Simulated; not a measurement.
```
! title: Mo2C monolayer: the cell at rest
! method: DFT PBEsol, scalar-relativistic, plane waves, PAW; PAW set soft_1
! program: unnamed code
! settings of one run: cutoff 420 eV, 18×18×1 k-mesh, Methfessel-Paxton occupations, smearing width 0.2 eV, PAW set soft 1
! cost: 3 runs, 17 s in all on 8 threads of Arm Neoverse V2, shared host (the runs of this entry)
! notes: Values taken over the cell’s volume include its vacuum. The PAW files were made for PBE and serve the other functionals too. The starting cell was built on a prototype and not taken from a measurement.
! space group after relaxation (within 0.01 Å): P-3m1
! lattice constant a: 2.960 Å
! lattice constant b: 2.960 Å
! area per atom: 2.53 Å²
CELL_PARAMETERS angstrom
2.95990 0.00000 0.00000
-1.47995 2.56335 0.00000
0.00000 0.00000 28.60000
ATOMIC_POSITIONS crystal
C 0.00000 0.00000 0.34965
Mo 0.33333 0.66667 0.39042
Mo 0.66667 0.33333 0.30888
```

[Logs are printed without paths, hosts, clocks, repeated set-up lines and the standing remarks that a program may print on its own settings, such as how far it seeks lower states.]

[Hosts, paths, dates, database ids (printed as entryN), source tags and the programs' standing remarks are cut or masked in the printed files.]
